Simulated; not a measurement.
# Band gap of RuIBr (1T monolayer (Janus)) from density functionals to GW, part 2 of 2

Aim: the gap of RuIBr (1T monolayer (Janus)) at several levels of theory on one structure, with the time that each takes.

Density functionals, hybrids and G0W0, plane waves, PAW. Known limits of the many-body steps: finite bands, screening cutoff and k mesh; no spin-orbit coupling in G0W0; no spin polarisation; screening cutoff under 40 eV in some runs; crude mesh.

So far. Step 5 (HSE06 on the 3×3×1 mesh): Over mesh and listed points the gap is 2.677 eV, from k = (0.200, 0.000, 0.000) to k = (0.250, 0.000, 0.000). The least direct gap found is 2.687 eV, at k = (0.200, 0.000, 0.000). On the 3×3×1 mesh alone the same run gives 3.019 eV, so that mesh misses an edge of HSE06: 3.019 − 2.677 = +0.342 eV. HSE06 against PBE: 2.677 − 1.147 = +1.530 eV. The runs also differ in mesh (6×6×1 and 3×3×1), so how much of this comes from the functional alone is not known.

In doubt: masses and optical values from hybrid runs of this build are listed as unsure, which bears on the screening that GW takes from such a start.

## (7) G0W0@PBE, 6×6×1 mesh, 503 empty bands, screening to 70 eV

G0W0 replaces the xc potential by a self-energy built once from the orbitals of the start. Levels are corrected in the window of bands that the input names, at points of the mesh.

This step: G0W0 on PBE, plane waves, PAW.

Contents of input.yaml:

```yaml
crystal:
  lattice:
    - [3.9048318682, 0.0, 0.0]
    - [-1.9524159341, 3.3816835953, 0.0]
    - [0.0, 0.0, 28.7]
  atoms:
    - { symbol: Ru, position: [0.0, 0.0, 0.4991747344] }
    - { symbol: Br, position: [0.3333333333, 0.6666666667, 0.547480583] }
    - { symbol: I, position: [0.6666666667, 0.3333333333, 0.452519417] }
  periodic: [true, true, false]
kpoints:
  mp_grid: { grid: [6, 6, 1] }
hamiltonian:
  xc: pbe
scf:
  occupations: { method: fixed }
  convergence: { dr2_threshold: 1.0e-10 }
gw:
  n_empty_bands: 503
  ecut_chi: 70.0
  qp_bands: [v2, c2]
  qp_kpoints: band_edges
  screening: { model: contour_deformation }
```

Started as:

```bash
$ dft run input.yaml --threads 8 --pin off --max-ram 13824MiB --backend cpu --events-out ev --progress --plain --runs-dir out
```

Numbers of over 12 decimals in the logs are rounded to 6 here.

The program printed:

```text
[...]
Crystal: 3 atoms, lattice volume = 378.981 Å³
Basis set: ecut = 420 eV, 7487 PW (Γ)
Bands: 24, of which v1, the nominal top of the filled ones, is band 20 counted from 1 (19 counted from 0)
Symmetry: 6 space group operations
[...]
k-points: 7 of 36 (time reversal used)
[...]
3    21     -2.9471   -17.1934    -4.4700   -22.4551  0.6479    -2.0543    -2.1554  root ?
[...]
6    19     -5.0036   -26.2525     3.6230   -22.5979  0.6478    -5.0352    -5.0351  root
     6    20     -4.9597   -26.3792     3.8526   -22.4719  0.6479    -5.0146    -5.0144  root
     6    21     -3.5269   -16.2128    -4.0107   -21.0556  0.6773    -2.6334    -2.6949  root
     6    22     -3.2158   -16.4677    -4.4570   -21.7623  0.6665    -2.3022    -2.3782  root
[key lines of the parts left out:]
SCF converged after 10 iterations
Free energy (F): -16174.849856 eV
Fermi energy:    -4.781835 eV
```

The job ended after 3.6 min (8 threads of Arm Neoverse V1, shared host; peak memory 9.1 GiB; 28 min of CPU time).

This step gave:

| Quantity | Value |
| --- | --- |
| bands summed | 523 |
| plane waves in the screening matrix | 513 |
| G0W0 gap over the corrected points | 2.174 eV |
| k of the valence top | 0, 0.1667, 0 |
| k of the conduction bottom | 0.3333, 0.3333, 0 |
| starting gap on the mesh | 1.255 eV |
| Z at the valence top | 0.6557 |
| Z at the conduction bottom | 0.6773 |
| least direct G0W0 gap over the corrected points | 2.188 eV |

Over all 7 irreducible mesh points the G0W0 gap is 2.174 eV, from k = (0.000, 0.167, 0.000) to k = (0.333, 0.333, 0.000). The PBE gap of this run on the mesh is 1.255 eV. The two states that bound the G0W0 gap lie that far apart at the start, so the correction of the gap is 2.174 − 1.255 = +0.919 eV. The program marks 2 of the 28 corrected levels as in doubt (Z under floor, energies apart), neither edge state among them.

## (8) G0W0@HSE06, 6×6×1 mesh, 234 empty bands, screening to 42 eV

This step: G0W0 on HSE06, plane waves, PAW.

input.yaml: that of step 7 with these lines changed.

```diff
@@ -13,9 +13,8 @@
 hamiltonian:
-  xc: pbe
+  xc: hse06
 scf:
   occupations: { method: fixed }
-  convergence: { dr2_threshold: 1.0e-10 }
 gw:
-  n_empty_bands: 503
-  ecut_chi: 70.0
+  n_empty_bands: 234
+  ecut_chi: 42.0
   qp_bands: [v2, c2]
```

The program printed:

```text
[...]
Crystal: 3 atoms, lattice volume = 378.981 Å³
Basis set: ecut = 420 eV, 7487 PW (Γ)
Bands: 24, of which v1, the nominal top of the filled ones, is band 20 counted from 1 (19 counted from 0)
Symmetry: 6 space group operations
[...]
k-points: 7 of 36 (time reversal used)
[...]
SCF iter   1: F=—  HF=-16174.847856 eV  |F-HF|=—  |Δ(HF+E_count)|=         —  Δρ=1.91e-3  dr2=1.20e-2  ethr=1.77e-3  ⟨swp⟩=15.3  Hψ=863  notcnv=0
[...]
1    21     -3.0950   -14.6534    -3.4436   -19.2678  0.7813    -1.8947    -1.9242  root
     1    22     -2.4639   -15.6092    -3.6272   -20.4668  0.7668    -1.1908    -1.2334  root
[...]
6    19     -6.2115   -26.8433     3.6975   -23.7470  0.7493    -5.6176    -5.6103  root
     6    20     -6.1970   -26.6506     3.7350   -23.4945  0.7500    -5.6249    -5.6181  root
     6    21     -3.0863   -15.1709    -3.6954   -20.0669  0.7721    -1.8519    -1.8857  root
     6    22     -2.6741   -15.6743    -4.0046   -20.8929  0.7639    -1.4198    -1.4601  root
[key lines of the parts left out:]
Free energy (F): -16183.829979 eV
Fermi energy:    -5.905762 eV
```

Elapsed: 3.6 min, on 8 threads; peak memory 5.9 GiB.

This step gave:

```yaml
bands_summed: 254
plane_waves_in_the_screening_matrix: 223
g0w0_gap_over_the_corrected_points: 3.492 eV
k_of_the_valence_top: 0, 0.1667, 0
k_of_the_conduction_bottom: 0, 0.1667, 0
starting_gap_on_the_mesh: 2.811 eV
z_at_the_valence_top: 0.7581
z_at_the_conduction_bottom: 0.7813
least_direct_g0w0_gap_over_the_corrected_points: 3.492 eV
```

Over 6 of 7 irreducible mesh points the G0W0 gap is 3.492 eV, direct, at k = (0.000, 0.167, 0.000). The HSE06 gap of this run on the mesh is 2.811 eV. The two states that bound the G0W0 gap lie that far apart at the start, so the correction of the gap is 3.492 − 2.811 = +0.681 eV. G0W0@HSE06 against G0W0@PBE with 254 bands (a further run, in the table below): 3.492 − 2.177 = +1.315 eV. Mesh, set of files and cutoffs are the same, but the conduction bottom lies at another k point, so this need not be the shift of one pair of states. The program doubts an edge level of G0W0@PBE with 254 bands (6×6×1, soft_2 PAW).

## (9) All levels together

Each gap is the least one over the points named; times are wall times on shared hosts, not benchmarks. A G0W0 time includes the run's own self-consistent start. Runs with listed points see these and the mesh alone, so an edge that moves elsewhere is missed. Rows marked * are further runs, not shown as steps, whose inputs differ from the G0W0 step on the same start in the columns given; solver thresholds can differ too. Rows marked ? have an edge level that the program doubts.

| level | mesh | files, cutoff | bands summed, screening | points | gap (eV) | valence top | conduction bottom | least direct gap (eV) | time |
| --- | --- | --- | --- | --- | --- | --- | --- | --- | --- |
| PBE | 6×6×1 | soft_2 PAW, 420 eV | - | mesh and path | 1.147 | (0.200, 0.000, 0.000) | (0.250, 0.000, 0.000) | 1.165 | 3.8 s |
| PBE+SOC | 6×6×1 | soft_2 PAW, 420 eV | - | mesh and path | 1.105 | (0.200, 0.000, 0.000) | (0.250, 0.000, 0.000) | 1.120 | 21 s |
| r2SCAN | 6×6×1 | soft_2 PAW, 500 eV | - | mesh and listed points | 1.548 | (0.200, 0.000, 0.000) | (0.250, 0.000, 0.000) | 1.573 | 4.8 s |
| HSE06 | 3×3×1 | soft_2 PAW, 420 eV | - | mesh and listed points | 2.677 | (0.200, 0.000, 0.000) | (0.250, 0.000, 0.000) | 2.687 | 33 s |
| PBE0 | 3×3×1 | soft_2 PAW, 420 eV | - | mesh and listed points | 3.388 | (0.200, 0.000, 0.000) | (0.200, 0.000, 0.000) | 3.388 | 34 s |
| G0W0@PBE*? | 6×6×1 | soft_2 PAW, 420 eV | 102, 21 eV | all 7 irreducible mesh points | 2.265 | (0.000, 0.167, 0.000) | (0.000, 0.167, 0.000) | 2.265 | 14 s |
| G0W0@PBE*? | 6×6×1 | soft_2 PAW, 420 eV | 254, 42 eV | all 7 irreducible mesh points | 2.177 | (0.000, 0.167, 0.000) | (0.333, 0.333, 0.000) | 2.191 | 48 s |
| G0W0@PBE | 6×6×1 | soft_2 PAW, 420 eV | 523, 70 eV | all 7 irreducible mesh points | 2.174 | (0.000, 0.167, 0.000) | (0.333, 0.333, 0.000) | 2.188 | 3.6 min |
| G0W0@PBE* | 6×6×1 | soft_2 PAW, 420 eV | 945, 105 eV | all 7 irreducible mesh points | 2.190 | (0.000, 0.167, 0.000) | (0.333, 0.333, 0.000) | 2.200 | 15 min |
| G0W0@PBE*? | 9×9×1 | soft_2 PAW, 420 eV | 254, 42 eV | all 12 irreducible mesh points | 2.027 | (0.000, 0.222, 0.000) | (0.000, 0.222, 0.000) | 2.027 | 2.6 min |
| G0W0@PBE*? | 3×3×1 | soft_2 PAW, 420 eV | 254, 42 eV | all 3 irreducible mesh points | 2.262 | (0.000, 0.333, 0.000) | (0.333, 0.333, 0.000) | 2.346 | 15 s |
| G0W0@HSE06 | 6×6×1 | soft_2 PAW, 420 eV | 254, 42 eV | 6 of 7 irreducible mesh points | 3.492 | (0.000, 0.167, 0.000) | (0.000, 0.167, 0.000) | 3.492 | 3.6 min |

## (10) What came out

```json
{
 "PBE, over mesh and path": "1.147 eV",
 "PBE+SOC, over mesh and path": "1.105 eV",
 "r2SCAN, over mesh and listed points": "1.548 eV",
 "HSE06, over mesh and listed points": "2.677 eV",
 "PBE0, over mesh and listed points": "3.388 eV",
 "G0W0@PBE (523 bands, 6×6×1), over all 7 irreducible mesh points": "2.174 eV",
 "G0W0@HSE06, over 6 of 7 irreducible mesh points": "3.492 eV",
 "known limits": "finite bands, screening cutoff and k mesh; no spin-orbit coupling in G0W0; no spin polarisation; screening cutoff under 40 eV in some runs; crude mesh"
}
```

What this shows: The rows run from 1.105 eV (PBE+SOC) to 3.492 eV (G0W0@HSE06). They differ in mesh, plane-wave cutoff, bands and screening cutoff of G0W0 and the points over which the gap was sought as well as in level, so only pairs that share these are like for like. PBE+SOC against PBE: 1.105 − 1.147 = −0.042 eV, with the same mesh, set of files (read in its fully relativistic form for the spin-orbit run) and cutoff, and both edges at the same k points. G0W0@PBE (523 bands, 6×6×1) moves the gap of its own start on the mesh by 2.174 − 1.255 = +0.919 eV, between the same two levels. Over mesh and path, PBE puts the valence top at k = (0.200, 0.000, 0.000) and conduction bottom at k = (0.250, 0.000, 0.000), where no G0W0 correction was computed. The G0W0 gap over the whole zone is therefore not known from this run; at its settings it can only be equal to or under the 2.174 eV found, and no correction is carried over from another point. For the start itself the gap is 1.147 eV over mesh and path and 1.255 eV on the mesh of the G0W0 run. G0W0@HSE06 moves the gap of its own start on the mesh by 3.492 − 2.811 = +0.681 eV, between the same two levels. Over mesh and listed points, HSE06 puts the valence top at k = (0.200, 0.000, 0.000) and conduction bottom at k = (0.250, 0.000, 0.000), where no G0W0 correction was computed. The G0W0 gap over the whole zone is therefore not known from this run; at its settings it can only be equal to or under the 3.492 eV found, and no correction is carried over from another point. For the start itself the gap is 2.677 eV over mesh and listed points and 2.811 eV on the mesh of the G0W0 run, in runs that differ in mesh (3×3×1 and 6×6×1). What spin-orbit coupling does to the G0W0 levels was not computed, so no sum with the G0W0 gap is formed. For G0W0@PBE: from 102 bands and 21 eV to 945 bands and 105 eV the gap moves by 2.190 − 2.265 = −0.075 eV (rung by rung 2.265, 2.177, 2.174, 2.190 eV); bands and screening cutoff rise together, so their parts are not told apart. The states that bound the gap change along the series, so no limit is drawn and it is not known. The other G0W0 rows are shown at one basis each (254 bands), so their distance from the limit is not known here. With the 9×9×1 mesh in place of the 6×6×1 mesh and all else as in the G0W0@PBE row with 254 bands, the gap differs by 2.027 − 2.177 = −0.150 eV, and that of the start by 1.148 − 1.255 = −0.107 eV; an edge lies at another k point, so this need not be the shift of one pair of states. The program doubts an edge level of G0W0@PBE with 254 bands (9×9×1, soft_2 PAW). The program doubts an edge level of G0W0@PBE with 254 bands (6×6×1, soft_2 PAW). With the 3×3×1 mesh in place of the 6×6×1 mesh and all else as in the G0W0@PBE row with 254 bands, the gap differs by 2.262 − 2.177 = +0.085 eV, and that of the start by 1.367 − 1.255 = +0.112 eV; an edge lies at another k point, so this need not be the shift of one pair of states. The program doubts an edge level of G0W0@PBE with 254 bands (3×3×1, soft_2 PAW). The program doubts an edge level of G0W0@PBE with 254 bands (6×6×1, soft_2 PAW). For G0W0@PBE (523 bands, 6×6×1): the program marks 2 of the 28 corrected levels as in doubt (Z under floor, energies apart), neither edge state among them. The G0W0 runs are scalar-relativistic. The runs have no spin polarisation, and the cell holds Ru; whether a magnetic state lies lower is not shown here. Where d states form a band edge, one-shot GW is known to depend on its start; the orbital character of the edges was not analysed here. G0W0 is shown with one set of atomic data (soft_2 PAW), so the error from the files is not known here. A screening cutoff under 40 eV is crude: G0W0@PBE with 102 bands at 21 eV. The 3×3×1 mesh is crude for this cell: the images of its supercell lie only 12 Å apart.

[Paths, hosts, dates, memory and timing lines, banners, echoed tables and standing remarks are left out of the program output.]

[Logs are printed without paths, hosts, clocks, repeated set-up lines and the standing remarks that a program may print on its own settings, such as how far it seeks lower states.]

[Runs of the session that timed out or met a known fault of the program may be left out.]

[Cells called generated may have been cut or substituted from an entry of the Crystallography Open Database or the Materials Project.]

[Hosts, paths, dates, database ids (printed as entryN), source tags and the programs' standing remarks are cut or masked in the printed files.]
